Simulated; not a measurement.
**1T-MgBr2 monolayer in a perpendicular field**

What dipole does a perpendicular field induce in the 1T-MgBr2 monolayer, and does the gap follow? A positive field points along +c.

Method: plane-wave DFT, PBE-D3(BJ), built-in PAW.

## (1) Set-up

The cell holds 3 atoms: 2 Br and 1 Mg. Cell: a = 3.880 Å, b = 3.880 Å, c = 35.976 Å, α = 90.0°, β = 90.0°, γ = 120.0°. Vacuum lies along c.

## (2) Relaxing the slab

The starting cell is a guess, so the in-plane lattice and the atoms are relaxed first, with the slab cut off from its images along the normal.

input.yaml

```yaml
crystal:
  lattice:
    - [3.88, 0.0, 0.0]
    - [-1.94, 3.3601785667, 0.0]
    - [0.0, 0.0, 35.9762123633]
  atoms:
    - { symbol: Br, position: [0.6666666667, 0.3333333333, 0.4655854216] }
    - { symbol: Mg, position: [0.0, 0.0, 0.5] }
    - { symbol: Br, position: [0.3333333333, 0.6666666667, 0.5344145784] }
  periodic: [true, true, false]
kpoints:
  mp_grid: { grid: [12, 12, 1] }
hamiltonian:
  xc: pbe
  dispersion: d3bj
scf:
  occupations: { method: fermi_dirac, width: 0.05 }
  convergence: { dr2_threshold: 1.0e-09 }
relax:
  f_tol: 0.004
  max_steps: 90
  cell: {}
output:
  write_potential: true
  write_density: true
  volumetric_format: npy
```

Run with:

```console
dft run input.yaml --threads 2 --pin off --max-ram 3072MiB --backend cpu --events-out ev --progress --plain --runs-dir out
```

Numbers of over 12 decimals in the logs are rounded to 6 here.

The log of the run:

```text
Warning: relax.cell: scf.convergence.dr2_threshold = 1e-9 eV is looser than the 1.92732847507e-10 eV advised for a relaxation that steers and ends on the stress (1e-10 eV for each atom of the cell: 3, times the square of relax.cell.stress_2d_tol = 0.05 N/m over 12.5 Å (the atoms' height at the walk's start and 5 Å past either face), 4.008e-2 GPa, over a crystal's default 0.05). What an SCF threshold leaves in a stress goes as its square root, and in the free energy as the threshold itself, and one threshold admits the most on a small cell: [figures from the program's tests cut] Set scf.convergence.dr2_threshold to 1.92732847507e-10 eV or tighter. [rest of the remark cut]
Engine: dft, x86_64-unknown-linux-gnu
Pseudopotentials: kind: paw
Pseudopotential: Br, paw, valence charge 7, recommended cutoff 420 eV (normal), Br.paw
Pseudopotential: Mg, paw, valence charge 10, recommended cutoff 420 eV (normal), Mg.paw
Functional definition: PBE
  parameter kappa = 0.804
  parameter beta = 0.066725
  exchange = pbe_x(kappa = kappa, mu = beta*pi^2/3)
  correlation = pbe_c(beta = beta)
Crystal: 3 atoms, lattice volume = 469.040 Å³
Basis set: ecut = 420 eV, 9289 PW (Γ), exchange–correlation on 54×54×486 points (8 copies of the dense FFT grid, shifted against one another)
Bands: 16, of which v1, the nominal top of the filled ones, is band 12 counted from 1 (11 counted from 0)
Symmetry: 12 space group operations
Space group: P-3m1 (ITA 164), of the structure as read, at distance tolerance 7.8e-5 Å
k-points: 19 of 144
Non-local potential: Br, projectors of the file, l = 0: 2, l = 1: 2, l = 2: 2
Non-local potential: Mg, projectors of the file, l = 0: 3, l = 1: 2, l = 2: 1
PAW form: soft (Blöchl's): semilocal exchange-correlation on the pseudo side does not see the compensation charge
PAW one-centre angular grid: Br, 110 points (default); XC on 64 Gauss nodes
PAW one-centre angular grid: Mg, 110 points (default); XC on 64 Gauss nodes
Initial density: superposition of atomic densities (neutral atoms: chi_scale 0, normalization atom), corrected by the library's trained network
Initial wavefunctions: pseudopotential atomic-orbital guess
Functional: x = pbe(κ = 0.804, μ = 0.219515), c = pbe(β = 0.066725)
SCF iter   1: F=—  HF=-7494.811456 eV  |F-HF|=—  |Δ(HF+E_count)|=         —  Δρ=2.39e-4  dr2=3.15e-4  ethr=1.77e-3  ⟨swp⟩=16.1  Hψ=3229  notcnv=0
preconditioner: auto → Resta (q_TF=auto, 1.662 Å⁻¹)  ε∞=1.3  [insulator: Δε(μ)=4.982 eV  Ē_g=12.000 eV  σ=0.050 eV  W_gap=1.00  n_scr=18 (ndim 8)  ℏωp=6.9 eV  f_vac=0.816  D(μ)=0.00/eV (n_scr^D=0)  ε∞_Penn≈1.3  vacuum switching on, ρ_ref=1.0e-2 e/Å³]
SCF iter   2: F=—  HF=-7494.813505 eV  |F-HF|=—  |Δ(HF+E_count)|=   2.05e-3  Δρ=1.82e-4  dr2=3.20e-4  ethr=1.31e-6  ⟨swp⟩=4.4  Hψ=1144  notcnv=0
SCF iter   3: F=—  HF=-7494.813557 eV  |F-HF|=—  |Δ(HF+E_count)|=   5.17e-5  Δρ=8.83e-5  dr2=3.36e-5  ethr=1.31e-6  ⟨swp⟩=2.0  Hψ=457  notcnv=0
SCF iter   4: F=—  HF=-7494.813680 eV  |F-HF|=—  |Δ(HF+E_count)|=   1.23e-4  Δρ=2.05e-5  dr2=2.83e-6  ethr=1.40e-7  ⟨swp⟩=3.3  Hψ=671  notcnv=0
SCF iter   5: F=—  HF=-7494.813686 eV  |F-HF|=—  |Δ(HF+E_count)|=   6.45e-6  Δρ=7.18e-6  dr2=4.82e-7  ethr=1.18e-8  ⟨swp⟩=3.1  Hψ=607  notcnv=0
SCF iter   6: F=—  HF=-7494.813769 eV  |F-HF|=—  |Δ(HF+E_count)|=   8.31e-5  Δρ=3.43e-6  dr2=1.63e-7  ethr=2.01e-9  ⟨swp⟩=2.2  Hψ=463  notcnv=0
SCF iter   7: F=—  HF=-7494.813769 eV  |F-HF|=—  |Δ(HF+E_count)|=   4.46e-8  Δρ=1.05e-6  dr2=1.49e-8  ethr=6.78e-10  ⟨swp⟩=2.3  Hψ=454  notcnv=0
SCF iter   8: F=-7494.813769 eV  HF=-7494.813769 eV  |F-HF|=1.18e-10  |Δ(HF+E_count)|=   1.01e-9  Δρ=1.18e-7  dr2=2.80e-10  ethr=4.17e-12  ⟨swp⟩=9.9  Hψ=2522  notcnv=0
SCF 1 converged in 8 iterations: F = -7494.813769 eV  dr2 = 2.80e-10
  greatest PAW one-centre occupation: 1.000 electrons in one spin orbital (limit 2), on the Mg atom at site 1 (counted from 0), in its partial waves of l = 0
relax step   1: F+E_penalty+E_count = -7494.81376922 eV  Δ(F+E_penalty+E_count) = +0.000e0 eV  max|allowed force component| = 1.823e0 eV/Å  Δτ_max = 0.0000 Å  P = +3.295 N/m  Ω = 469.040 Å³  fix = [c, alpha, beta]  reactions: c +0.000 N/m  (8 SCF iters, accepted)
Crystal: 3 atoms, lattice volume = 470.024 Å³
Basis set: ecut = 420 eV, 9313 PW (Γ), exchange–correlation on 54×54×486 points (8 copies of the dense FFT grid, shifted against one another)
Initial density: handed on by an earlier stage of this run
Initial wavefunctions: those handed on with the density
iter 1 solved again at ethr=2.86e-4 eV; its pass at ethr=3.10e-3 eV (dr2=6.86e-2 eV) is discarded
SCF iter   1: F=—  HF=-7495.248218 eV  |F-HF|=—  |Δ(HF+E_count)|=         —  Δρ=2.48e-3  dr2=5.84e-2  ethr=2.86e-4  ⟨swp⟩=2.2  Hψ=2845  notcnv=0
preconditioner: auto → Resta (q_TF=auto, 1.662 Å⁻¹)  ε∞=1.3  [insulator: Δε(μ)=5.007 eV  Ē_g=11.661 eV  σ=0.050 eV  W_gap=1.00  n_scr=18 (ndim 8)  ℏωp=6.9 eV  f_vac=0.806  D(μ)=0.00/eV (n_scr^D=0)  ε∞_Penn≈1.3  vacuum switching on, ρ_ref=9.9e-3 e/Å³]
SCF iter   2: F=—  HF=-7495.233594 eV  |F-HF|=—  |Δ(HF+E_count)|=   1.46e-2  Δρ=1.08e-3  dr2=5.57e-3  ethr=2.43e-4  ⟨swp⟩=3.2  Hψ=540  notcnv=0
SCF iter   3: F=—  HF=-7495.232714 eV  |F-HF|=—  |Δ(HF+E_count)|=   8.80e-4  Δρ=5.13e-4  dr2=1.06e-3  ethr=2.32e-5  ⟨swp⟩=2.6  Hψ=500  notcnv=0
SCF iter   4: F=—  HF=-7495.232720 eV  |F-HF|=—  |Δ(HF+E_count)|=   5.94e-6  Δρ=6.40e-5  dr2=1.57e-5  ethr=4.40e-6  ⟨swp⟩=2.8  Hψ=510  notcnv=0
SCF iter   5: F=—  HF=-7495.232723 eV  |F-HF|=—  |Δ(HF+E_count)|=   2.50e-6  Δρ=1.05e-5  dr2=7.86e-7  ethr=6.52e-8  ⟨swp⟩=3.2  Hψ=639  notcnv=0
SCF iter   6: F=—  HF=-7495.232801 eV  |F-HF|=—  |Δ(HF+E_count)|=   7.83e-5  Δρ=2.58e-6  dr2=2.80e-8  ethr=3.28e-9  ⟨swp⟩=2.5  Hψ=573  notcnv=0
SCF iter   7: F=-7495.232801 eV  HF=-7495.232801 eV  |F-HF|=6.09e-10  |Δ(HF+E_count)|=   1.93e-8  Δρ=5.18e-7  dr2=9.66e-10  ethr=4.17e-12  ⟨swp⟩=10.6  Hψ=2660  notcnv=0
SCF 2 converged in 7 iterations: F = -7495.232801 eV  dr2 = 9.66e-10
relax step   2: F+E_penalty+E_count = -7495.23280106 eV  Δ(F+E_penalty+E_count) = -4.190e-1 eV  max|allowed force component| = 3.786e-1 eV/Å  Δτ_max = 0.1949 Å  P = +0.007 N/m  Ω = 470.024 Å³  energy of the carried Pulay correction = -1.138e-5 eV  fix = [c, alpha, beta]  reactions: c +0.000 N/m  (7 SCF iters, accepted)
Crystal: 3 atoms, lattice volume = 469.086 Å³
iter 1 solved again at ethr=4.75e-5 eV; its pass at ethr=3.10e-3 eV (dr2=1.14e-2 eV) is discarded
SCF iter   1: F=—  HF=-7495.259289 eV  |F-HF|=—  |Δ(HF+E_count)|=         —  Δρ=9.99e-4  dr2=1.11e-2  ethr=4.75e-5  ⟨swp⟩=2.5  Hψ=2551  notcnv=0
preconditioner: auto → Resta (q_TF=auto, 1.662 Å⁻¹)  ε∞=1.4  [insulator: Δε(μ)=4.794 eV  Ē_g=11.512 eV  σ=0.050 eV  W_gap=1.00  n_scr=18 (ndim 8)  ℏωp=6.9 eV  f_vac=0.802  D(μ)=0.00/eV (n_scr^D=0)  ε∞_Penn≈1.4  vacuum switching on, ρ_ref=9.6e-3 e/Å³]
SCF iter   2: F=—  HF=-7495.256467 eV  |F-HF|=—  |Δ(HF+E_count)|=   2.82e-3  Δρ=4.32e-4  dr2=1.09e-3  ethr=4.61e-5  ⟨swp⟩=2.2  Hψ=492  notcnv=0
SCF iter   3: F=—  HF=-7495.256252 eV  |F-HF|=—  |Δ(HF+E_count)|=   2.15e-4  Δρ=2.05e-4  dr2=1.96e-4  ethr=4.53e-6  ⟨swp⟩=2.6  Hψ=471  notcnv=0
SCF iter   4: F=—  HF=-7495.256239 eV  |F-HF|=—  |Δ(HF+E_count)|=   1.25e-5  Δρ=6.01e-5  dr2=1.56e-5  ethr=8.15e-7  ⟨swp⟩=2.4  Hψ=469  notcnv=0
SCF iter   5: F=—  HF=-7495.256224 eV  |F-HF|=—  |Δ(HF+E_count)|=   1.55e-5  Δρ=9.30e-6  dr2=5.76e-7  ethr=6.50e-8  ⟨swp⟩=2.4  Hψ=486  notcnv=0
SCF iter   6: F=—  HF=-7495.256302 eV  |F-HF|=—  |Δ(HF+E_count)|=   7.76e-5  Δρ=1.51e-6  dr2=1.38e-8  ethr=2.40e-9  ⟨swp⟩=2.9  Hψ=596  notcnv=0
SCF iter   7: F=-7495.256302 eV  HF=-7495.256302 eV  |F-HF|=5.00e-11  |Δ(HF+E_count)|=   3.32e-9  Δρ=3.40e-7  dr2=6.09e-10  ethr=4.17e-12  ⟨swp⟩=12.1  Hψ=2336  notcnv=0
SCF 3 converged in 7 iterations: F = -7495.256302 eV  dr2 = 6.09e-10
relax step   3: F+E_penalty+E_count = -7495.25630158 eV  Δ(F+E_penalty+E_count) = -2.350e-2 eV  max|allowed force component| = 6.624e-2 eV/Å  Δτ_max = 0.0751 Å  P = -0.750 N/m  Ω = 469.086 Å³  energy of the carried Pulay correction = -5.319e-7 eV  fix = [c, alpha, beta]  reactions: c -0.000 N/m  (7 SCF iters, accepted)
[...]
relax step   4: F+E_penalty+E_count = -7495.26178934 eV  Δ(F+E_penalty+E_count) = -5.488e-3 eV  max|allowed force component| = 9.779e-3 eV/Å  Δτ_max = 0.0022 Å  P = -0.426 N/m  Ω = 463.944 Å³  energy of the carried Pulay correction = +5.931e-5 eV  fix = [c, alpha, beta]  reactions: c -0.000 N/m  (6 SCF iters, accepted)
[...]
relax step   5: F+E_penalty+E_count = -7495.26493677 eV  Δ(F+E_penalty+E_count) = -3.147e-3 eV  max|allowed force component| = 1.167e-2 eV/Å  Δτ_max = 0.0090 Å  P = +0.020 N/m  Ω = 455.482 Å³  energy of the carried Pulay correction = +1.592e-4 eV  fix = [c, alpha, beta]  reactions: c +0.000 N/m  (6 SCF iters, accepted)
[...]
relax step   6: F+E_penalty+E_count = -7495.26495894 eV  Δ(F+E_penalty+E_count) = -2.217e-5 eV  max|allowed force component| = 1.226e-3 eV/Å  Δτ_max = 0.0017 Å  P = +0.001 N/m  Ω = 455.489 Å³  energy of the carried Pulay correction = +1.592e-4 eV  fix = [c, alpha, beta]  reactions: c +0.000 N/m  (5 SCF iters, accepted)
Initial wavefunctions: pseudopotential atomic-orbital guess (no wavefunctions were taken with the density)
iter 1 solved again at ethr=5.78e-6 eV; its pass at ethr=3.10e-3 eV (dr2=1.39e-3 eV) is discarded
SCF iter   1: F=—  HF=-7495.264734 eV  |F-HF|=—  |Δ(HF+E_count)|=         —  Δρ=6.60e-6  dr2=3.10e-8  ethr=5.78e-6  ⟨swp⟩=3.9  Hψ=4259  notcnv=0
eigensolver tolerance schedule: the retry pair's looser diagonalisation over-reported the residual by 44821.53 of it (diagonalisation noise at an unbounded share of the residual, at the tolerance the schedule requests for it); recorded, not acted on — ethr = c·dr2/N_el stays at c = 1.0e-1
SCF iter   2: F=—  HF=-7495.264798 eV  |F-HF|=—  |Δ(HF+E_count)|=   6.42e-5  Δρ=3.52e-6  dr2=9.25e-9  ethr=1.29e-10  ⟨swp⟩=6.1  Hψ=1162  notcnv=0
SCF iter   3: F=—  HF=-7495.264798 eV  |F-HF|=—  |Δ(HF+E_count)|=   3.19e-8  Δρ=1.45e-6  dr2=1.51e-9  ethr=3.85e-11  ⟨swp⟩=2.6  Hψ=563  notcnv=0
SCF iter   4: F=-7495.264798 eV  HF=-7495.264798 eV  |F-HF|=1.86e-10  |Δ(HF+E_count)|=   7.20e-9  Δρ=1.48e-7  dr2=2.75e-10  ethr=4.17e-12  ⟨swp⟩=16.7  Hψ=2650  notcnv=0
SCF 7 converged in 4 iterations: F = -7495.264798 eV  dr2 = 2.75e-10
relax step   7: F+E_penalty+E_count = -7495.26479809 eV  Δ(F+E_penalty+E_count) = +1.609e-4 eV  max|allowed force component| = 1.268e-3 eV/Å  Δτ_max = 0.0000 Å  P = +0.002 N/m  Ω = 455.489 Å³  fix = [c, alpha, beta]  reactions: c +0.000 N/m  stress off target by 2.08e-3 N/m on what of the cell is left free  SCF on the basis re-selected at this cell (its energy is not comparable with the rows above)  (4 SCF iters)
basis re-selected at this cell: Δ(F+E_penalty+E_count) = +1.609e-4 eV, ΔP = +0.001 N/m vs the last step (what re-selecting the basis moved, of the pressure what is left beyond the Pulay correction that the steps carried, after the strain that the cell walked since its last selection, with what the two solves' SCF thresholds leave and, on support functions, any second-order correction that the steps lacked; it is no m [...]
SCF converged after 4 iterations
Free energy (F): -7495.264798 eV
Harris-Foulkes:  -7495.264798 eV  (|F-HF|=1.86e-10)
Internal energy: -7495.264798 eV  (E = F + TS)
E sigma→0 (E₀):  -7495.264798 eV
Fermi energy:    -4.854859 eV
--- Per-component energies (eV) ---
  E_band       = -639.228697
  E_kinetic    = 343.959538
  E_local      = -33096.050383  (includes V_loc(G=0)·N_el)
  E_nonlocal   = 236.095456
  E_hartree    = 16087.279154
  E_xc         = -558.778425
  E_vxc        = -245.552866  (∫ρ·V_xc dr)
  E_paw        = -4786.202658  (= ΣΔE_a)
  E_vpaw       = -52.239915  (= ΣTr[D̂ρ^β])
  E_aug_tail   = -0.000007  (compensation charges beyond the density's cutoff)
  E_ewald      = 14279.019795
  E_disp       = -0.587269  (pairwise vdW)
  E_smearing   = -0.000000  (= −TS)
  E_closure    = -0.000000  (closes the sum)
  Σ components = -7495.264798   (vs F -7495.264798, Δ=0.00e0)
--- Forces (eV/Å), atoms counted from 1 ---
  atom   1  Br     0.00000000     0.00000000    -0.00126816
  atom   2  Mg     0.00000000    -0.00000000     0.00000000
  atom   3  Br    -0.00000000    -0.00000000     0.00126816
  max |Σ_I F_I| component: 9.25e-18 eV/Å
--- 2D stress c σ (N/m, compression-positive) ---
        0.002079      -0.000000       0.000000
       -0.000000       0.002079      -0.000000
        0.000000      -0.000000       0.000000
  P = ½ c Tr σ = 0.0021 N/m
--- Band table (eV; the first three rows and the last of 19) ---
  k-point 0: bands = [... 8 lower, -7.6441, -7.6441, -7.3297, -7.3297, -2.4810, -1.2654 (-1.2654°), -0.3093, -0.1593]
  k-point 1: bands = [... 8 lower, -7.7167, -7.7130, -7.5493, -7.3513, -2.2086, -0.9853 (-0.9853°), -0.2270, -0.0854]
  k-point 2: bands = [... 8 lower, -8.0574, -7.8798, -7.7219, -7.4233, -1.6220, -0.5087 (-0.5087°), -0.0321, 0.1491]
  k-point 18: bands = [... 8 lower, -9.6797, -9.0811, -7.9967, -7.9967, -0.9502, 0.7611, 0.7611, 2.2523]
  ° read free of the cell's end (the report's vacuum.weakly_bound_levels)
--- Relaxed structure (6 steps of the walk, 6 accepted, 1 SCFs on fresh bases) ---
  F+E_penalty+E_count = -7495.26479809 eV   max|allowed force component| = 1.268e-3 eV/Å   (the final SCF, on the basis selected at the relaxed cell)
  cell:  # Å, volume = 455.4885 Å³
    - [3.823540, 0, 0]
    - [-1.911770, 3.311283, 0]
    - [0, 0, 35.9762123633]
  atoms:
    - { symbol: Br, position: [0.666667, 0.333333, 0.457844] }
    - { symbol: Mg, position: [0, 0, 0.5] }
    - { symbol: Br, position: [0.333333, 0.666667, 0.542156] }
```

Elapsed: 25 s, on 2 threads of Intel Xeon at 2.60GHz (Ice Lake), shared host; peak memory 0.69 GiB.

Step by step:

| step | energy less that of the first step (eV) | largest force component (eV/Å) | volume (Å³) |
| --- | --- | --- | --- |
| 1 | 0.0000 | 1.8227 | 469.04 |
| 2 | -0.4190 | 0.3786 | 470.02 |
| 3 | -0.4425 | 0.0662 | 469.09 |
| 4 | -0.4480 | 0.0098 | 463.94 |
| 5 | -0.4512 | 0.0117 | 455.48 |
| 6 | -0.4512 | 0.0012 | 455.49 |
| 7* | -0.4510 | 0.0013 | 455.49 |

Relaxation steps marked * repeat the geometry before them on a plane-wave basis chosen anew for their cell, so energy and pressure can jump there.

The run keeps the 12 symmetry operations that it works with, so distortions that break them were not tested.

| cell as run | before | after | change |
| --- | --- | --- | --- |
| a (Å) | 3.880 | 3.824 | -1.5 % |
| b (Å) | 3.880 | 3.824 | -1.5 % |

The atoms that moved most (Å, along periodic axes as changes of fractional coordinates times the final cell, across vacuum about the mean position):

| atom | dx | dy | dz | length |
| --- | --- | --- | --- | --- |
| Br1 | 0.000 | 0.000 | -0.279 | 0.279 |
| Br3 | 0.000 | 0.000 | 0.279 | 0.279 |

Final coordinates:

```xyz
3
Lattice="3.8235 0.0000 0.0000 -1.9118 3.3113 0.0000 0.0000 0.0000 35.9762" Properties=species:S:1:pos:R:3
Br    1.9118    1.1038   16.4715
Mg    0.0000    0.0000   17.9881
Br    0.0000    2.2075   19.5047
```

This step gave:

```
gap on the k-mesh : 4.849 eV
```

The lattice constant a goes from 3.880 to 3.824 Å.

[end of part 1 of 2]

[Logs are printed without paths, hosts, clocks, repeated set-up lines and the standing remarks that a program may print on its own settings, such as how far it seeks lower states.]

[Hosts, paths, dates, database ids (printed as entryN), source tags and the programs' standing remarks are cut or masked in the printed files.]

[Maps of the electrostatic potential energy from the program leave out the sawtooth potential of an applied field or a dipole correction, so their vacuum need not be flat; planar profiles and work functions include it.]
